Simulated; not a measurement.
**Relaxing random alloy of the tetragonal HfO2 with Si on Hf sites line, x = 0.1562 (96 atoms)**

Aim: bring random alloy of the tetragonal HfO2 with Si on Hf sites line, x = 0.1562 (96 atoms) to a nearby minimum of the energy and see what moves.

Calculated with an electronic-structure code; Kohn-Sham DFT, PBE, PAW (set soft_2), plane waves.

## 1. The structure

The cell holds 96 atoms: 27 Hf, 5 Si and 64 O. Its edges and angles: a = 10.043 Å, b = 10.043 Å, c = 10.346 Å, α = 90.0°, β = 90.0°, γ = 90.0°. It derives from HfO2 (tetragonal HfO2 with Si on Hf sites) and SiO2, repeated 2×2×2. Tetragonal HfO2 with Si on Hf sites: 96 atoms, 5 of 32 Hf sites given to Si at random, cell and internal coordinates interpolated linearly between the end members (Vegard's rule); not relaxed, displaced by a Gaussian of 0.02 Å. Lattice constants are starting values near those of PBE.

Before any run, some limits are plain. The host structure and its lattice constant were typed by rule, without a check against the phase diagram. No spin–orbit coupling is included, so levels derived from the heavy atoms are approximate.

## 2. Single point at the start

The forces at the start show how far the geometry lies from a minimum of this functional.

input.yaml

```yaml
crystal:
  lattice:
    - [10.04317, 0.0, 0.0]
    - [0.0, 10.04317, 0.0]
    - [0.0, 0.0, 10.34578]
  atoms:
    - { symbol: Hf, position: [0.25323, 0.37378, 0.12398] }
    - { symbol: Si, position: [0.24786, 0.12672, 0.37055] }
    - { symbol: O, position: [0.12847, 0.99848, 0.02562] }
    - { symbol: O, position: [0.1245, 0.00291, 0.27102] }
    - { symbol: O, position: [0.37436, 0.99924, 0.47719] }
    - { symbol: O, position: [0.37281, 0.99966, 0.2233] }
    - { symbol: Hf, position: [8.0e-05, 0.12616, 0.12287] }
    - { symbol: Hf, position: [0.00228, 0.3768, 0.37597] }
    - { symbol: O, position: [0.37679, 0.24864, 0.02476] }
    - { symbol: O, position: [0.37314, 0.24947, 0.27603] }
    - { symbol: O, position: [0.12362, 0.24921, 0.47367] }
    - { symbol: O, position: [0.12332, 0.24866, 0.22498] }
    - { symbol: Si, position: [0.24777, 0.37547, 0.62821] }
    - { symbol: Hf, position: [0.25148, 0.12462, 0.87328] }
    - { symbol: O, position: [0.12351, 0.00337, 0.5251] }
    - { symbol: O, position: [0.12373, 0.00038, 0.77906] }
    - { symbol: O, position: [0.37524, 0.00123, 0.97558] }
    - { symbol: O, position: [0.3743, 0.99772, 0.72432] }
    - { symbol: Hf, position: [0.99958, 0.12617, 0.62662] }
    - { symbol: Hf, position: [0.00185, 0.37557, 0.87671] }
    - { symbol: O, position: [0.3735, 0.25249, 0.52599] }
    - { symbol: O, position: [0.37441, 0.25097, 0.77485] }
    - { symbol: O, position: [0.12725, 0.25303, 0.97923] }
    - { symbol: O, position: [0.12222, 0.24712, 0.72402] }
    - { symbol: Hf, position: [0.25032, 0.87674, 0.12561] }
    - { symbol: Hf, position: [0.24597, 0.62439, 0.3766] }
    - { symbol: O, position: [0.12546, 0.50152, 0.02457] }
    - { symbol: O, position: [0.1246, 0.50037, 0.27579] }
    - { symbol: O, position: [0.37539, 0.50024, 0.4737] }
    - { symbol: O, position: [0.37575, 0.50024, 0.22718] }
    - { symbol: Hf, position: [0.00239, 0.62537, 0.12427] }
    - { symbol: Hf, position: [0.99873, 0.87584, 0.37515] }
    - { symbol: O, position: [0.37432, 0.75009, 0.0238] }
    - { symbol: O, position: [0.37639, 0.74911, 0.27737] }
    - { symbol: O, position: [0.1258, 0.75118, 0.47288] }
    - { symbol: O, position: [0.12534, 0.75147, 0.22316] }
    - { symbol: Hf, position: [0.24947, 0.87506, 0.62235] }
    - { symbol: Hf, position: [0.25063, 0.62669, 0.87334] }
    - { symbol: O, position: [0.1257, 0.49739, 0.52493] }
    - { symbol: O, position: [0.12178, 0.50223, 0.77579] }
    - { symbol: O, position: [0.37495, 0.49846, 0.97746] }
    - { symbol: O, position: [0.37892, 0.4963, 0.72739] }
    - { symbol: Hf, position: [0.00324, 0.62567, 0.62268] }
    - { symbol: Si, position: [0.00172, 0.87464, 0.87383] }
    - { symbol: O, position: [0.37255, 0.7511, 0.52653] }
    - { symbol: O, position: [0.37376, 0.75104, 0.77279] }
    - { symbol: O, position: [0.1266, 0.75009, 0.97464] }
    - { symbol: O, position: [0.1248, 0.75173, 0.72645] }
    - { symbol: Hf, position: [0.75105, 0.37527, 0.12515] }
    - { symbol: Hf, position: [0.75123, 0.12546, 0.37632] }
    - { symbol: O, position: [0.62438, 0.99515, 0.02701] }
    - { symbol: O, position: [0.62936, 0.00088, 0.27481] }
    - { symbol: O, position: [0.87473, 0.99976, 0.47503] }
    - { symbol: O, position: [0.87277, 0.99897, 0.22307] }
    - { symbol: Hf, position: [0.5005, 0.12441, 0.12596] }
    - { symbol: Hf, position: [0.49965, 0.37696, 0.37541] }
    - { symbol: O, position: [0.87936, 0.24622, 0.02375] }
    - { symbol: O, position: [0.8768, 0.25503, 0.27452] }
    - { symbol: O, position: [0.62509, 0.24955, 0.47757] }
    - { symbol: O, position: [0.62443, 0.25135, 0.22438] }
    - { symbol: Hf, position: [0.74747, 0.37562, 0.62597] }
    - { symbol: Hf, position: [0.75258, 0.12478, 0.87381] }
    - { symbol: O, position: [0.62612, 0.00048, 0.52554] }
    - { symbol: O, position: [0.62485, 0.00231, 0.77571] }
    - { symbol: O, position: [0.87879, 0.00221, 0.97627] }
    - { symbol: O, position: [0.87176, 0.0012, 0.72581] }
    - { symbol: Hf, position: [0.50161, 0.12708, 0.62423] }
    - { symbol: Hf, position: [0.50164, 0.37388, 0.87878] }
    - { symbol: O, position: [0.87235, 0.24649, 0.52181] }
    - { symbol: O, position: [0.87323, 0.24777, 0.77878] }
    - { symbol: O, position: [0.62435, 0.24733, 0.97715] }
    - { symbol: O, position: [0.62383, 0.24754, 0.72669] }
    - { symbol: Hf, position: [0.75124, 0.87413, 0.12772] }
    - { symbol: Hf, position: [0.75026, 0.62822, 0.37597] }
    - { symbol: O, position: [0.6281, 0.50022, 0.02264] }
    - { symbol: O, position: [0.62988, 0.49891, 0.27462] }
    - { symbol: O, position: [0.87361, 0.49959, 0.47547] }
    - { symbol: O, position: [0.8754, 0.50132, 0.22846] }
    [... 12 atom lines left out ...]
    - { symbol: Si, position: [0.50166, 0.62807, 0.62647] }
    - { symbol: Hf, position: [0.50176, 0.87325, 0.87332] }
    - { symbol: O, position: [0.87213, 0.75245, 0.52451] }
    - { symbol: O, position: [0.87779, 0.74844, 0.77415] }
    - { symbol: O, position: [0.62519, 0.75183, 0.97512] }
    - { symbol: O, position: [0.62542, 0.75003, 0.72534] }
kpoints:
  mp_grid: { grid: [2, 2, 2] }
hamiltonian:
  xc: pbe
scf:
  occupations: { method: fermi_dirac, width: 0.025 }
output:
  forces: true
```

The run is started by

```sh
$ dft run input.yaml --threads 6 --pin off --max-ram 76800MiB --backend cuda --events-out ev --progress --plain --runs-dir out
```

Numbers of over 12 decimals in the logs are rounded to 6 here.

What it wrote:

```text
Engine: dft, x86_64-unknown-linux-gnu
Pseudopotentials: kind: paw
Pseudopotential: Hf, paw, valence charge 26, recommended cutoff 420 eV (normal), Hf.paw
Pseudopotential: Si, paw, valence charge 4, recommended cutoff 420 eV (normal), Si.paw
Pseudopotential: O, paw, valence charge 6, recommended cutoff 420 eV (normal), O.paw
[... 5 lines on functional and potentials left out ...]
concurrent solve slots: 4 of 6 are kept, ahead of what memory takes: no pass of the eigensolver takes more rounds on 4
device memory: the entry about to start is reckoned to put 17.2 GiB on a device that reports 69.8 GiB free
GPU FFT provider: cuFFT
GPU libraries: cuBLAS 13.8.2, cuFFT 12.4.0, cuSOLVER 12.3.4
Crystal: 96 atoms, lattice volume = 1043.530 Å³
Basis set: ecut = 420 eV, 20423 PW (Γ), exchange–correlation on 144×144×144 points (8 copies of the dense FFT grid, shifted against one another)
Bands: 649, of which v1, the nominal top of the filled ones, is band 553 counted from 1 (552 counted from 0)
Symmetry: 1 space group operations
Space group: P1 (ITA 1), of the structure as read, at distance tolerance 1.0e-4 Å
k-points: 8
[... 7 lines on functional and potentials left out ...]
Initial density: superposition of atomic densities (neutral atoms: chi_scale 0, normalization atom), corrected by the library's trained network
Initial wavefunctions: pseudopotential atomic-orbital guess
GPU buffer pool allocated for 373248 grid points (all kernels)
GPU transforms: local potential and band sums: pruned to the plane-wave sphere, on 72×72×72
Functional: x = pbe(κ = 0.804, μ = 0.219515), c = pbe(β = 0.066725)
SCF iter   1: F=—  HF=-464106.334729 eV  |F-HF|=—  |Δ(HF+E_count)|=         —  Δρ=4.98e-3  dr2=3.25e-1  ethr=1.77e-3  ⟨swp⟩=5.8  Hψ=15779  notcnv=0  defer=529
preconditioner: auto → Resta (q_TF=auto, 2.755 Å⁻¹)  ε∞=5.6  [insulator: Δε(μ)=2.330 eV  Ē_g=17.299 eV  σ=0.025 eV  W_gap=1.00  n_scr=372 (ndim 8)  ℏωp=37.3 eV  f_vac=0.051  D(μ)=0.00/eV (n_scr^D=0)  ε∞_Penn≈5.6]
SCF iter   2: F=—  HF=-464106.293894 eV  |F-HF|=—  |Δ(HF+E_count)|=   4.08e-2  Δρ=2.61e-3  dr2=6.90e-2  ethr=2.94e-5  ⟨swp⟩=2.0  Hψ=9569  notcnv=0  defer=727
SCF iter   3: F=—  HF=-464106.291416 eV  |F-HF|=—  |Δ(HF+E_count)|=   2.48e-3  Δρ=1.13e-3  dr2=1.89e-2  ethr=6.24e-6  ⟨swp⟩=2.0  Hψ=8057  notcnv=0  defer=663
automatic band count: iteration 3 solves 641 bands in place of 649: the levels show a gap, and the empty bands left out lie too high to hold charge; the band table lists the bands solved (type scf.n_extra_bands for more)
SCF iter   4: F=—  HF=-464106.293276 eV  |F-HF|=—  |Δ(HF+E_count)|=   1.86e-3  Δρ=3.46e-4  dr2=1.30e-3  ethr=1.71e-6  ⟨swp⟩=2.0  Hψ=8055  notcnv=0  defer=663
SCF iter   5: F=—  HF=-464106.283029 eV  |F-HF|=—  |Δ(HF+E_count)|=   1.02e-2  Δρ=2.13e-4  dr2=4.36e-4  ethr=1.17e-7  ⟨swp⟩=2.0  Hψ=8024  notcnv=0  defer=663
SCF iter   6: F=—  HF=-464106.283005 eV  |F-HF|=—  |Δ(HF+E_count)|=   2.44e-5  Δρ=5.83e-5  dr2=3.32e-5  ethr=3.94e-8  ⟨swp⟩=2.0  Hψ=8024  notcnv=0  defer=663
SCF iter   7: F=—  HF=-464106.289834 eV  |F-HF|=—  |Δ(HF+E_count)|=   6.83e-3  Δρ=3.15e-5  dr2=9.63e-6  ethr=3.01e-9  ⟨swp⟩=2.0  Hψ=8830  notcnv=0  defer=663
SCF iter   8: F=—  HF=-464106.289837 eV  |F-HF|=—  |Δ(HF+E_count)|=   3.62e-6  Δρ=1.11e-5  dr2=1.42e-6  ethr=8.71e-10  ⟨swp⟩=2.0  Hψ=8868  notcnv=0  defer=663
SCF iter   9: F=—  HF=-464106.289838 eV  |F-HF|=—  |Δ(HF+E_count)|=   9.02e-7  Δρ=7.16e-6  dr2=4.69e-7  ethr=1.28e-10  ⟨swp⟩=2.0  Hψ=8131  notcnv=0  defer=663
SCF iter  10: F=-464106.289838 eV  HF=-464106.289838 eV  |F-HF|=1.61e-8  |Δ(HF+E_count)|=   1.29e-8  Δρ=2.39e-6  dr2=5.40e-8  ethr=9.04e-12  ⟨swp⟩=3.2  Hψ=20413  notcnv=0
SCF 1 converged in 10 iterations: F = -464106.289838 eV  dr2 = 5.40e-8
  greatest PAW one-centre occupation: 0.999 electrons in one spin orbital (limit 2), on the Hf atom at site 73 (counted from 0), in its partial waves of l = 0
SCF converged after 10 iterations
Free energy (F): -464106.289838 eV
Harris-Foulkes:  -464106.289838 eV  (|F-HF|=1.61e-8)
Internal energy: -464106.289838 eV  (E = F + TS)
E sigma→0 (E₀):  -464106.289838 eV
Fermi energy:    15.071368 eV
--- Per-component energies (eV) ---
  E_band       = 516.086930
  E_kinetic    = 22827.732536
  E_local      = -177143.643280  (includes V_loc(G=0)·N_el)
  E_nonlocal   = -30381.653844
  E_hartree    = 81251.499582
  E_xc         = -13108.484614
  E_vxc        = -13463.627378  (∫ρ·V_xc dr)
  E_paw        = -199714.450125  (= ΣΔE_a)
  E_vpaw       = 36174.133651  (= ΣTr[D̂ρ^β])
  E_aug_tail   = 0.159754  (compensation charges beyond the density's cutoff)
  E_ewald      = -147837.449847
  E_smearing   = -0.000000  (= −TS)
  E_closure    = 0.000000  (closes the sum)
  Σ components = -464106.289838   (vs F -464106.289838, Δ=0.00e0)
--- Forces (eV/Å), atoms counted from 1 ---
  atom   1  Hf    -0.72352204    -0.25304591     0.33560259
  atom   2  Si    -0.43306909     0.36904208    -0.08310877
  atom   3  O     -0.62744056     0.34704210    -0.34859881
  atom   4  O      1.74822945     1.45157655     2.03463934
  atom   5  O     -1.56854364     1.85287923    -1.66500518
  atom   6  O      0.39621111     0.43864493     0.85383360
  atom   7  Hf     0.67477817    -0.68564641     0.43286755
  atom   8  Hf    -0.61828787    -0.48502890    -0.57863923
  atom   9  O     -0.06393890     0.29106519     0.05059971
  atom  10  O     -1.83069112    -1.96996610     1.24309978
  atom  11  O      2.21142244    -1.83050304    -0.82751098
  atom  12  O      0.86343884     0.40705319     0.34003931
  atom  13  Si     0.76504094    -0.42635346    -0.63429900
  atom  14  Hf     0.24967751    -0.03797063     0.92673543
[...]
atom  95  O     -0.16492823    -0.39233107    -0.08400639
  atom  96  O     -0.02675376     0.20444387    -2.49017624
  max |Σ_I F_I| component: 4.12e-5 eV/Å
```

Wall time 4.5 s (1 × NVIDIA H100 80GB HBM3 with 6 threads of AMD EPYC 7R13 (Zen 3), shared host); peak memory 1.4 GiB.

That memory is the host's; the program planned up to 17.2 GiB on the GPU.

Numbers from this run:

```yaml
free_energy: -464106.2898 eV
free_energy_per_atom: -4834.4405 eV/atom
scf_cycles: 10
r_m_s_force_component: 0.8626 eV/Å
longest_force: 3.683 eV/Å
fermi_energy: 15.07 eV
```

The r.m.s. force component of 0.86 eV/Å sets the starting point.

Length of the force by element:

```csv
element,coordination,atoms,mean length of the force (eV/Å),spread,least,most
Hf,all,27,0.859,0.361,0.0872,1.67
O,all,64,1.30,1.13,0.135,3.68
Si,all,5,0.616,0.305,0.124,1.08
```

(Part 1 of 4 ends here.)

[Logs are printed without paths, hosts, clocks, repeated set-up lines and the standing remarks that a program may print on its own settings, such as how far it seeks lower states.]

[Hosts, paths, dates, database ids (printed as entryN), source tags and the programs' standing remarks are cut or masked in the printed files.]
